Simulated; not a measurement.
# Honeycomb PAs monolayer in a perpendicular field

Aim: how the honeycomb PAs monolayer screens a field along its normal, and what the field does to its bands. A positive field points along +c.

Program: an electronic-structure code. Level of theory: plane-wave DFT, PBE-D3(BJ), built-in PAW, in the first sound run; inputs show where later runs differ. Results are calculated unless marked as measured.

Most raw output is cut from this account.

### Step 1. Set-up

The cell holds 2 atoms: 1 As and 1 P. Its edges and angles: a = 3.440 Å, b = 3.440 Å, c = 33.620 Å, α = 90.0°, β = 90.0°, γ = 120.0°. Vacuum lies along c.

### Step 2. Relaxing the slab

The starting cell is a guess, so the in-plane lattice and the atoms are relaxed first, with the slab cut off from its images along the normal.

input.yaml

```yaml
crystal:
  lattice:
    - [3.44, 0.0, 0.0]
    - [-1.72, 2.979127389, 0.0]
    - [0.0, 0.0, 33.6200000006]
  atoms:
    - { symbol: As, position: [0.6666666667, 0.3333333333, 0.4803688281] }
    - { symbol: P, position: [0.3333333333, 0.6666666667, 0.5196311719] }
  periodic: [true, true, false]
kpoints:
  mp_grid: { grid: [12, 12, 1] }
hamiltonian:
  xc: pbe
  dispersion: d3bj
scf:
  occupations: { method: fermi_dirac, width: 0.05 }
  convergence: { dr2_threshold: 1.0e-09 }
relax:
  f_tol: 0.004
  max_steps: 90
  cell: {}
output:
  write_potential: true
  write_density: true
  volumetric_format: npy
```

Launch:

```
dft run input.yaml --threads 2 --pin off --max-ram 3072MiB --backend cpu --events-out ev --progress --plain --runs-dir out
```

The job ended after 21 s (2 threads of Arm Neoverse V1, shared host; peak memory 0.51 GiB; 42 s of CPU time).

Step by step:

```csv
step,energy less that of the first step (eV),largest force component (eV/Å),volume (Å³)
1,0.0000,0.0023,344.54
2,-0.0009,0.0738,342.01
3,0.0004,0.1923,339.20
4,-0.0012,0.0011,341.19
5*,-0.0012,0.0011,341.19
```

Relaxation steps marked * repeat the geometry before them on a plane-wave basis chosen anew for their cell, so energy and pressure can jump there. Relaxation step 3 was tried and not accepted.

Forces are held to the 6 operations that the run works with; a distortion that breaks them can't arise in this run.

```csv
cell as run,before,after,change
a (Å),3.440,3.423,-0.5 %
b (Å),3.440,3.423,-0.5 %
```

Final coordinates:

```cif
data_structure
_symmetry_space_group_name_H-M 'P 1'
_symmetry_Int_Tables_number 1
_cell_length_a 3.4232
_cell_length_b 3.4232
_cell_length_c 33.6200
_cell_angle_alpha 90.000
_cell_angle_beta 90.000
_cell_angle_gamma 120.000
_cell_volume 341.19
loop_
_atom_site_label
_atom_site_type_symbol
_atom_site_fract_x
_atom_site_fract_y
_atom_site_fract_z
_atom_site_occupancy
As1 As 0.66667 0.33333 0.48030 1
P2 P 0.33333 0.66667 0.51970 1
```

The lattice constant a goes from 3.440 to 3.423 Å.

### Step 3. Single point, field 0, start network

A sawtooth potential applies the field, turning back in the middle of the vacuum. With the dipole correction the typed value is the field outside the slab. The induced dipole is small, so the SCF threshold is tight.

The cell differs from the one that the last finished run ended in (c 33.620 → 19.324 Å).

input.yaml

```yaml
crystal:
  lattice:
    - [3.4232013092, 0.0, 0.0]
    - [-1.7116006546, 2.964579296, 0.0]
    - [0.0, 0.0, 19.3243882713]
  atoms:
    - { symbol: As, position: [0.6666666667, 0.3333333333, 0.4657327246] }
    - { symbol: P, position: [0.3333333333, 0.6666666667, 0.5342672754] }
kpoints:
  mp_grid: { grid: [18, 18, 1] }
  band_path:
    path: [[0, 0, 0], [0.5, 0, 0], [0.33333333, 0.33333333, 0], [0, 0, 0]]
    npoints: 16
hamiltonian:
  xc: pbe
  dispersion: d3bj
scf:
  occupations: { method: fermi_dirac, width: 0.02585 }
  convergence: { dr2_threshold: 1.0e-10 }
efield:
  axis: 3
  dipole_correction: true
  ramp_position: 0.97
  ramp_width: 0.06
  amplitude: 0
output:
  dos: { projected: true, e_range: [-6, 5] }
  bader: true
  write_potential: true
  write_density: true
  volumetric_format: npy
  elf: true
```

It took 18 s on 2 threads; peak memory 0.45 GiB.

This step gave:

```yaml
gap_on_the_k_mesh: 1.768 eV
dipole_along_the_normal: -0.02817 e·Å
gap_along_the_path: 1.774 eV
smallest_direct_gap_along_the_path: 2.194 eV
step_between_the_vacuum_levels: 0.5023 eV
ionisation_energy_upper_face: 5.954 eV
electron_affinity_upper_face: 4.180 eV
ionisation_energy_lower_face: 5.452 eV
gap_the_smaller_of_path_and_mesh: 1.768 eV
```

Running mean over a fixed 2.7 Å (it still follows the layers) of the planar mean; the ramp of the sawtooth is left out. Electron's electrostatic potential energy less the Fermi level against z:

```csv
z (Å),electron's electrostatic potential energy less the Fermi level (eV)
3.0,4.58
3.5,4.58
4.0,4.58
4.5,4.58
5.0,4.58
5.5,4.56
6.0,4.51
6.5,4.31
7.0,3.53
7.5,2.13
8.0,0.629
8.5,-1.51
9.0,-4.18
9.5,-6.06
10.0,-5.65
10.5,-4.37
11.0,-2.50
11.5,0.146
12.0,2.98
12.5,4.53
13.0,4.95
13.5,5.05
14.0,5.08
14.5,5.08
15.0,5.08
15.5,5.08
16.0,5.08
```

The density of states has structure finer than the step of the table below, so its rows give means over 0.25 eV, whole bins alone (the curve runs from -6 to 2.9 eV). Peaks (eV: height): -4.590: 3.86, -4.510: 4.11, -2.310: 2.80, -1.340: 3.37, -1.260: 5.07, -1.180: 6.04, 1.940: 3.49.

Density of states against energy, zero at the Fermi level of the run, which the smearing sets inside the gap; means over each step:

```csv
energy (eV),density of states (states/eV a cell)
-5.75,0.101
-5.50,0.355
-5.25,0.396
-5.00,0.452
-4.75,1.78
-4.50,2.61
-4.25,0.844
-4.00,0.818
-3.75,1.05
-3.50,1.57
-3.25,1.25
-3.00,1.28
-2.75,0.806
-2.50,0.956
-2.25,2.00
-2.00,1.36
-1.75,1.22
-1.50,1.46
-1.25,3.47
-1.00,0.258
-0.75,0.00140
-0.50,0
-0.25,0
0.00,0
0.25,0
0.50,0
0.75,0
1.00,0.567
1.25,1.33
1.50,1.31
1.75,1.59
2.00,1.99
2.25,1.11
2.50,0.884
2.75,1.20
```

Projected DOS per atom over height of the atomic layer and energy from the Fermi level. Layers: As P from below.

Ten even steps from '_' (0.00 states/eV) to '@' (1.45 states/eV), each cell a mean:
```
----
----
++**
====
::::
____
____
____
____
____
%%@@
--==
++**
----
--==
==++
----
::::
%%%%
....
....
____
```
Columns: height of the atomic layer (Å) from 9 to 10.3; rows upwards: energy from the Fermi level (eV) from -5.96 to 2.86.

The electronic bands at the labelled points (eV, zero at the Fermi level of the run, which the smearing sets inside the gap):

```csv
point,band 7,band 8,band 9,band 10,band 11,band 12,band 13,band 14
Γ,-7.66,-1.44,-0.87,-0.87,1.99,2.91,2.91,4.09
halfway,-7.62,-4.42,-2.13,-1.17,1.12,3.87,4.01,5.05
M,-9.83,-4.24,-2.92,-2.40,1.18,2.42,4.05,5.47
halfway,-9.89,-4.88,-3.43,-2.37,1.90,3.16,3.66,5.98
K,-10.36,-5.73,-2.83,-2.76,1.16,4.08,4.21,7.42
halfway,-7.77,-4.43,-3.34,-1.14,2.22,3.02,4.47,5.41
Γ,-7.66,-1.44,-0.87,-0.87,1.99,2.91,2.91,4.09
```

ELF in the ca plane at fractional y = 0.333, with atoms of As within 0.2 Å of it. It is the smooth field of the valence electrons, not physical close to the nuclei.

Values, 5 rows by 16 columns, each cell a mean:
```
0.00 0.00 0.00 0.00 0.05 0.47 0.80 0.56 0.54 0.26 0.07 0.01 0.00 0.00 0.00 0.00
0.00 0.00 0.00 0.00 0.11 0.69 0.85 0.30 0.38 0.08 0.01 0.00 0.00 0.00 0.00 0.00
0.00 0.00 0.00 0.00 0.05 0.49 0.81 0.55 0.53 0.24 0.06 0.01 0.00 0.00 0.00 0.00
0.00 0.00 0.00 0.00 0.01 0.07 0.27 0.40 0.62 0.68 0.36 0.03 0.00 0.00 0.00 0.00
0.00 0.00 0.00 0.00 0.00 0.05 0.23 0.38 0.62 0.70 0.38 0.04 0.00 0.00 0.00 0.00
```
Columns run along c (16.0 Å, from fractional 0.09 to 0.91 of the cell), rows up along a (3.4 Å). Atoms in or near the plane, at fractional coordinates: As at (0.47, 0.67).

Electrostatic potential energy in the ca plane at fractional y = 0.333, with atoms of As within 0.2 Å of it. With pseudopotentials it is smooth inside the atoms' cores, unlike the true potential.

Ten even steps from '0' (-15 eV) to '9' (3 eV), each cell a mean:
```
99999999999999999851003577899999999999999999
99999999999999999711530378999999999999999999
99999999999999998506990278999999999999999999
99999999999999999604980278999999999999999999
99999999999999999730000578999999999999999999
99999999999999999874235567899999999999999999
99999999999999999987776445799999999999999999
99999999999999999988776435789999999999999999
99999999999999999887666556799999999999999999
```
Columns run along c (16.0 Å, from fractional 0.09 to 0.91 of the cell; values clipped at the 3rd and 97th percentile), rows up along a (3.4 Å). Atoms in or near the plane, at fractional coordinates: As at (0.47, 0.67).

Valence density in the ca plane at fractional y = 0.333, with atoms of As within 0.2 Å of it. It is the smooth field of the valence electrons, not physical close to the nuclei.

Ten steps, logarithmic in the rise over the least value, from '0' (0 e/Å³) to '9' (26 e/Å³), each cell a mean:
```
00000000000000000012222111000000000000000000
00000000000000000125763110000000000000000000
00000000000000000137995210000000000000000000
00000000000000000136984210000000000000000000
00000000000000000123442110000000000000000000
00000000000000000011222111000000000000000000
00000000000000000000111111100000000000000000
00000000000000000000011111100000000000000000
00000000000000000001111111000000000000000000
```
Columns run along c (16.0 Å, from fractional 0.09 to 0.91 of the cell), rows up along a (3.4 Å). Atoms in or near the plane, at fractional coordinates: As at (0.47, 0.67).

The gap is 1.77 eV, with the valence edge 5.95 eV and the conduction edge 4.18 eV under the upper vacuum level.

### Step 4. Atoms held, field 0.1 V/Å

Edit input.yaml of step 3 so:

```diff
@@ -22,8 +22,6 @@
   dipole_correction: true
-  ramp_position: 0.97
-  ramp_width: 0.06
-  amplitude: 0
+  ramp_position: 0.9363
+  ramp_width: 0.1211
+  amplitude: 0.1
 output:
-  dos: { projected: true, e_range: [-6, 5] }
-  bader: true
   write_potential: true
@@ -31,2 +29 @@
   volumetric_format: npy
-  elf: true
```

The job ended after 8.7 s (2 threads; peak memory 0.42 GiB; 17 s of CPU time).

The dipole is -0.00638 e·Å, 0.0218 e·Å from its value without field, and the gap 1.767 eV.

### Step 5. Atoms held, field -0.1 V/Å

Edit input.yaml of step 4 so:

```diff
@@ -24,3 +24,3 @@
   ramp_width: 0.1211
-  amplitude: 0.1
+  amplitude: -0.1
 output:
```

It took 8.9 s on 2 threads; peak memory 0.42 GiB.

The dipole is -0.0499 e·Å, -0.0218 e·Å from its value without field, and the gap 1.769 eV.

### Step 6. Atoms held, field 0.2 V/Å

Edit input.yaml of step 5 so:

```diff
@@ -24,3 +24,3 @@
   ramp_width: 0.1211
-  amplitude: -0.1
+  amplitude: 0.2
 output:
```

The job ended after 8.8 s (2 threads; peak memory 0.42 GiB).

The dipole is 0.0155 e·Å, 0.0436 e·Å from its value without field, and the gap 1.765 eV.

### Step 7. Single point, field -0.2 V/Å

Edit input.yaml of step 6 so:

```diff
@@ -24,3 +24,3 @@
   ramp_width: 0.1211
-  amplitude: 0.2
+  amplitude: -0.2
 output:
```

The job ended after 8.8 s (2 threads; peak memory 0.42 GiB; 17 s of CPU time).

The dipole is -0.0717 e·Å, -0.0435 e·Å from its value without field, and the gap 1.770 eV.

### Step 8. Atoms held, field 0.35 V/Å

Edit input.yaml of step 7 so:

```diff
@@ -22,6 +22,8 @@
   dipole_correction: true
-  ramp_position: 0.9363
-  ramp_width: 0.1211
-  amplitude: -0.2
+  ramp_position: 0.906
+  ramp_width: 0.1817
+  amplitude: 0.35
 output:
+  dos: { projected: true, e_range: [-6, 5] }
+  bader: true
   write_potential: true
@@ -29 +31,2 @@
   volumetric_format: npy
+  elf: true
```

The job ended after 18 s (2 threads; peak memory 0.43 GiB; 37 s of CPU time).

The dipole is 0.0483 e·Å, 0.0765 e·Å from its value without field, and the gap 1.763 eV.

### Step 9. Response, atoms held

This step: plane-wave DFT, PBE-D3(BJ), built-in PAW; response to a field along the normal, atoms held.

The dipoles give the slope, and the difference of two potentials shows where the field is screened.

This step gave:

```
equivalent conductor thickness p/(ε₀AE) : 3.884 Å
distance between the outer atoms        : 1.324 Å
```

The dipole of the cell by applied field:

```csv
applied field (V/Å),dipole of the cell (e·Å)
-0.200,-0.0717
-0.100,-0.0499
0.000,-0.0282
0.100,-0.00638
0.200,0.0155
0.350,0.0483
```

Local field over the applied field, running mean. From the potentials at -0.1 and 0.1 V/Å; running mean over 2.5 Å. Table of local field over applied field by z:

```csv
z (Å),local field over applied field
4.01,0.999
4.29,0.998
4.58,0.996
4.87,0.993
5.30,0.984
5.58,0.972
5.87,0.953
6.16,0.923
6.44,0.878
6.73,0.814
7.01,0.732
7.30,0.638
7.73,0.489
8.02,0.387
8.30,0.288
8.59,0.197
8.87,0.124
9.16,0.0752
9.45,0.0510
9.88,0.0562
10.16,0.0886
10.45,0.146
10.74,0.227
11.02,0.322
11.31,0.425
11.59,0.527
12.02,0.677
12.31,0.768
12.60,0.844
12.88,0.901
13.17,0.940
13.46,0.965
13.74,0.980
14.03,0.988
14.46,0.995
14.74,0.997
15.03,0.999
15.32,0.999
```

Electrons, planar mean, per unit field. Induced electron density against z:

```csv
z (Å),induced electron density (e/Å³ per V/Å)
4.5,1.5e-5
5.0,4.3e-5
5.5,1.2e-4
6.0,3.0e-4
6.5,7.2e-4
7.0,0.00158
7.5,0.00288
8.0,0.00325
8.5,0.00120
9.0,9.5e-4
9.5,4.4e-4
10.0,-9.3e-4
10.5,-8.5e-4
11.0,-0.00248
11.5,-0.00339
12.0,-0.00216
12.5,-0.00101
13.0,-4.1e-4
13.5,-1.6e-4
14.0,-5.7e-5
14.5,-1.9e-5
15.0,-6.4e-6
```

The smaller of the gaps on the path and on the k-mesh, counted as 0 under 0.03 eV. The gap by applied field:

```csv
applied field (V/Å),gap (eV)
-0.200,1.77
-0.100,1.77
0.000,1.77
0.100,1.77
0.200,1.77
0.350,1.76
```

By hand: between -0.1 and 0.1 V/Å the dipole changes by 0.04357 e·Å, a slope of 0.2178 e·Å²/V. A perfect conductor of thickness t has p = ε₀AEt, so t = 180.95 × 0.2178 / 10.148 = 3.88 Å (e/ε₀ = 180.95 V·Å, A in Å²).

The induced dipole is that of a conductor 3.88 Å thick.

### Step 10. With spin-orbit coupling, k-mesh 12×12×1

This step: plane-wave DFT, PBE, fully relativistic PAW with spin-orbit coupling.

Heavy atoms split their bands by spin-orbit coupling, so this run uses fully relativistic files and two-component states.

input.yaml

```yaml
crystal:
  lattice:
    - [3.4232013092, 0.0, 0.0]
    - [-1.7116006546, 2.964579296, 0.0]
    - [0.0, 0.0, 19.3243882713]
  atoms:
    - { symbol: As, position: [0.6666666667, 0.3333333333, 0.4657327246] }
    - { symbol: P, position: [0.3333333333, 0.6666666667, 0.5342672754] }
kpoints:
  mp_grid: { grid: [12, 12, 1] }
  band_path:
    path: [[0, 0, 0], [0.5, 0, 0], [0.33333333, 0.33333333, 0], [0, 0, 0]]
    npoints: 16
hamiltonian:
  xc: pbe
  pseudopotentials: { kind: paw_fr }
magnetization:
  noncollinear: true
  spin_orbit: true
scf:
  occupations: { method: fermi_dirac, width: 0.02585 }
  convergence: { dr2_threshold: 1.0e-09 }
efield:
  axis: 3
  dipole_correction: true
  ramp_position: 0.97
  ramp_width: 0.06
  amplitude: 0
output:
  write_potential: true
  write_density: true
  volumetric_format: npy
```

Elapsed: 30 s, on 2 threads; peak memory 0.75 GiB.

Numbers from this step:

- gap on the k-mesh: 1.676 eV
- dipole along the normal: -0.02811 e·Å
- gap along the path: 1.682 eV
- smallest direct gap along the path: 2.150 eV
- step between the vacuum levels: 0.5011 eV
- ionisation energy, upper face: 5.884 eV
- electron affinity, upper face: 4.201 eV
- ionisation energy, lower face: 5.382 eV
- gap, the smaller of path and mesh: 1.676 eV

Electronic bands along the path, in eV, zero at the Fermi level of the run, which the smearing sets inside the gap:

```csv
point,band 17,band 18,band 19,band 20,band 21,band 22,band 23,band 24
Γ,-0.95,-0.95,-0.82,-0.82,1.96,1.96,2.81,2.81
halfway,-2.16,-2.15,-1.21,-1.17,1.08,1.11,3.80,3.88
M,-2.94,-2.94,-2.42,-2.42,1.16,1.16,2.40,2.40
halfway,-3.49,-3.42,-2.41,-2.38,1.85,1.91,3.09,3.17
K,-2.89,-2.85,-2.79,-2.76,1.11,1.17,4.01,4.09
halfway,-3.39,-3.32,-1.18,-1.15,2.17,2.22,2.99,3.00
Γ,-0.95,-0.95,-0.82,-0.82,1.96,1.96,2.81,2.81
```

The gap is 1.68 eV, with the valence edge 5.88 eV and the conduction edge 4.20 eV under the upper vacuum level.

### Step 11. With spin-orbit coupling, k-mesh 12×12×1, field 0.2 V/Å

The same in a field along the normal.

input.yaml, the sections that differ from step 10:

```yaml
kpoints:
  mp_grid: { grid: [12, 12, 1] }
  band_path: { path: [[0, 0, 0], [0.12, 0, 0]], npoints: 24 }
efield:
  axis: 3
  dipole_correction: true
  ramp_position: 0.9363
  ramp_width: 0.1211
  amplitude: 0.2
# crystal, hamiltonian, magnetization, scf, output: as in step 10
```

It took 24 s on 2 threads; peak memory 0.75 GiB.

Numbers from this step:

| Item | Value |
| --- | --- |
| gap on the k-mesh | 1.674 eV |
| dipole along the normal | 0.01552 e·Å |
| gap along the path | 2.769 eV |
| smallest direct gap along the path | 2.769 eV |
| gap, the smaller of path and mesh | 1.674 eV |

The dipole is 0.0155 e·Å, and the gap 1.674 eV.

### Step 12. Spin splitting near the zone centre

This step: plane-wave DFT, PBE, fully relativistic PAW with spin-orbit coupling; spin splitting near the zone centre.

Levels that meet at the zone centre are followed outwards; a split that grows in proportion to k gives the Rashba parameter as ΔE/2k.

Numbers from this step:

| Quantity | Value |
| --- | --- |
| largest split over 2k that stays linear in k | 0.2218 eV Å |

Groups of levels that meet at the zone centre and whose split, tested at two k, grows in proportion to k or stays under 1 meV; groups that fail this test are left out. Spin splitting, by row:

```csv
level at the first point (eV from the Fermi level),states,split at k = 0.032 1/A (eV),split over 2k (eV Å)
-1.474,2,0.0011,0.0173
-0.95,2,0.0141,0.2218
```

### Step 13. A changed input

This step: plane-wave DFT, PBE-D3(BJ), built-in PAW.

A run with a changed input: it repeats the earlier run at 0.1 V/Å with scf.eigensolver.kind to davidson and basis.precision to f64.

input.yaml, the sections that differ from step 11:

```yaml
kpoints:
  mp_grid: { grid: [18, 18, 1] }
  band_path:
    path: [[0, 0, 0], [0.5, 0, 0], [0.33333333, 0.33333333, 0], [0, 0, 0]]
    npoints: 16
hamiltonian:
  xc: pbe
  dispersion: d3bj
scf:
  occupations: { method: fermi_dirac, width: 0.02585 }
  convergence: { dr2_threshold: 1.0e-10 }
  eigensolver: { kind: davidson }
efield:
  axis: 3
  dipole_correction: true
  ramp_position: 0.9363
  ramp_width: 0.1211
  amplitude: 0.1
basis:
  precision: f64
# crystal, output: as in step 11
# magnetization: removed
```

Run time: 11 s. Hardware: 2 threads; peak memory 0.36 GiB; 21 s of CPU time.

Numbers from this step:

```yaml
gap_on_the_k_mesh: 1.767 eV
dipole_along_the_normal: -0.006374 e·Å
gap_along_the_path: 1.773 eV
smallest_direct_gap_along_the_path: 2.193 eV
gap_the_smaller_of_path_and_mesh: 1.767 eV
```

Electronic bands along the path, in eV, zero at the Fermi level of the run, which the smearing sets inside the gap:

```csv
point,band 7,band 8,band 9,band 10,band 11,band 12,band 13,band 14
Γ,-7.66,-1.44,-0.87,-0.87,1.98,2.91,2.91,3.88
halfway,-7.62,-4.42,-2.13,-1.17,1.12,3.86,4.01,4.88
M,-9.82,-4.24,-2.92,-2.40,1.18,2.42,4.05,5.46
halfway,-9.89,-4.88,-3.43,-2.37,1.90,3.15,3.66,5.97
K,-10.36,-5.73,-2.84,-2.76,1.16,4.08,4.22,7.41
halfway,-7.77,-4.43,-3.34,-1.14,2.21,3.02,4.46,5.22
Γ,-7.66,-1.44,-0.87,-0.87,1.98,2.91,2.91,3.88
```

```csv
quantity,this run,earlier run,difference
dipole along the normal (e·Å),-0.006374,-0.006377,2.8e-6
gap along the path (eV),1.773,1.773,-5.0e-6
smallest direct gap along the path (eV),2.193,2.193,4.0e-6
gap on the k-mesh (eV),1.767,1.767,-4.8e-6
```

Nothing in the table moves by 0.01 in its unit (for the dipole 0.5 % and 5e-5 e·Å). The run took 12 SCF cycles against 11.

On this path the gap is indirect, 1.77 eV, with the valence top at Γ and the conduction bottom between Γ and M. The least direct gap is 2.19 eV.

### Step 14. What came out

```json
{
  "gap without field": "1.77 eV",
  "ionisation energy, upper face": "5.95 eV",
  "electron affinity, upper face": "4.18 eV",
  "step between the vacuum levels": "0.502 eV",
  "equivalent conductor thickness, atoms held": "3.88 Å",
  "largest split over 2k that stays linear in k at 0.2 V/Å": "0.222 eV Å"
}
```

In words: The induced dipole equals that of a perfect conductor 3.88 Å thick, while the outer atoms lie 1.32 Å apart; an out-of-plane ε follows only once a thickness t is chosen, by 1 − 1/ε = 3.88 Å / t. The two faces differ: the vacuum level above lies 0.50 eV higher than the one below. The gap stays within 0.01 eV of 1.77 eV over the fields run, up to 0.35 V/Å in size. Semilocal functionals give gaps that are too small, and excitons are not included. The field series itself is without spin-orbit coupling.

[Logs are printed without paths, hosts, clocks, repeated set-up lines and the standing remarks that a program may print on its own settings, such as how far it seeks lower states.]

[Hosts, paths, dates, database ids (printed as entryN), source tags and the programs' standing remarks are cut or masked in the printed files.]

[Maps of the electrostatic potential energy from the program leave out the sawtooth potential of an applied field or a dipole correction, so their vacuum need not be flat; planar profiles and work functions include it.]

[The density of states shown here was stored with 400 of the rows of the run's finer table, so its peaks can read low, often by over a quarter, or be missed, and its means over a window can be off by a tenth or more.]
